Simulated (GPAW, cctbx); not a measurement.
# Reading charge transfer from structure factors

Be2B, Fm-3m (no. 225), a = 4.5825 Å, b = 4.5825 Å, c = 4.5825 Å, α = 90.00°, β = 90.00°, γ = 90.00°.

| atom | mult. | x | y | z |
| --- | --- | --- | --- | --- |
| B1 | 4 | 0 | 0 | 0 |
| Be1 | 8 | 1/4 | 3/4 | 3/4 |

The structure was built from the fluorite structure type, with a starting volume within about 10 % of a database entry's, and then relaxed; it need not be the stable form.

Absolute values of the static structure factors of the conventional cell from DFT (PBE, GPAW) against free spherical atoms, in electrons:

| hkl | d (Å) | free atoms | crystal |
| --- | --- | --- | --- |
| 111 | 2.646 | 11.30 | 12.36 |
| 020 | 2.291 | 5.61 | 5.65 |
| 022 | 1.620 | 21.14 | 21.10 |
| 131 | 1.382 | 7.07 | 6.86 |
| 222 | 1.323 | 5.47 | 5.47 |
| 040 | 1.146 | 18.11 | 18.07 |
| 133 | 1.051 | 6.22 | 6.31 |
| 042 | 1.025 | 4.84 | 4.81 |
| 242 | 0.935 | 16.30 | 16.25 |

**Question.** Which way does charge move, and which reflections show it best?

Project each element's phase sum on the total phase. |F| rises if density moves to atoms that scatter in phase and falls if it moves to atoms that scatter against it; the rule is for low angles, since changes of shape take over beyond. Where all elements are in phase the terms compete, and the compactness of the donor's and the acceptor's density matters too.

| hkl | B in phase | Be in phase | change (e) | (%) |
| --- | --- | --- | --- | --- |
| 111 | +4.0 | 0.0 | +1.05 | +9.3 |
| 020 | -4.0 | +8.0 | +0.04 | +0.6 |
| 022 | +4.0 | +8.0 | -0.04 | -0.2 |
| 131 | +4.0 | 0.0 | -0.21 | -3.0 |
| 222 | -4.0 | +8.0 | 0.00 | -0.1 |
| 040 | +4.0 | +8.0 | -0.04 | -0.2 |
| 133 | +4.0 | 0.0 | +0.09 | +1.5 |
| 042 | -4.0 | +8.0 | -0.04 | -0.8 |

Low-angle reflections that set elements apart and change by more than 0.05 e: 111 (020 hardly moves and tells little). The sign fits a gain of density on B and a loss on Be. The best witness is 111, +9.3 %, where B enters with +4.0. The real-space density agrees: Voronoi charges B -0.22, Be +0.11 e. The shortest bond, B–Be, has Δρ = +0.06 e/Å³ at its midpoint.

Wall times of the underlying runs (Be2B), all on 1 thread of Intel Xeon at 2.80GHz (Skylake/Cascade Lake), shared host:

| program | run | level | atoms | k-mesh | cutoff | wall time |
| --- | --- | --- | --- | --- | --- | --- |
| GPAW | relaxation | PBE | 3 | 7×7×7 | 670 eV | 24 s |
| GPAW | SCF and density | PBE | 3 | 9×9×9 | 550 eV | 17 s |
| cctbx | structure factors | – | – | – | – | 0.67 s |

Each time is that of one step. Some steps read the files of earlier runs, which need not all be listed here.
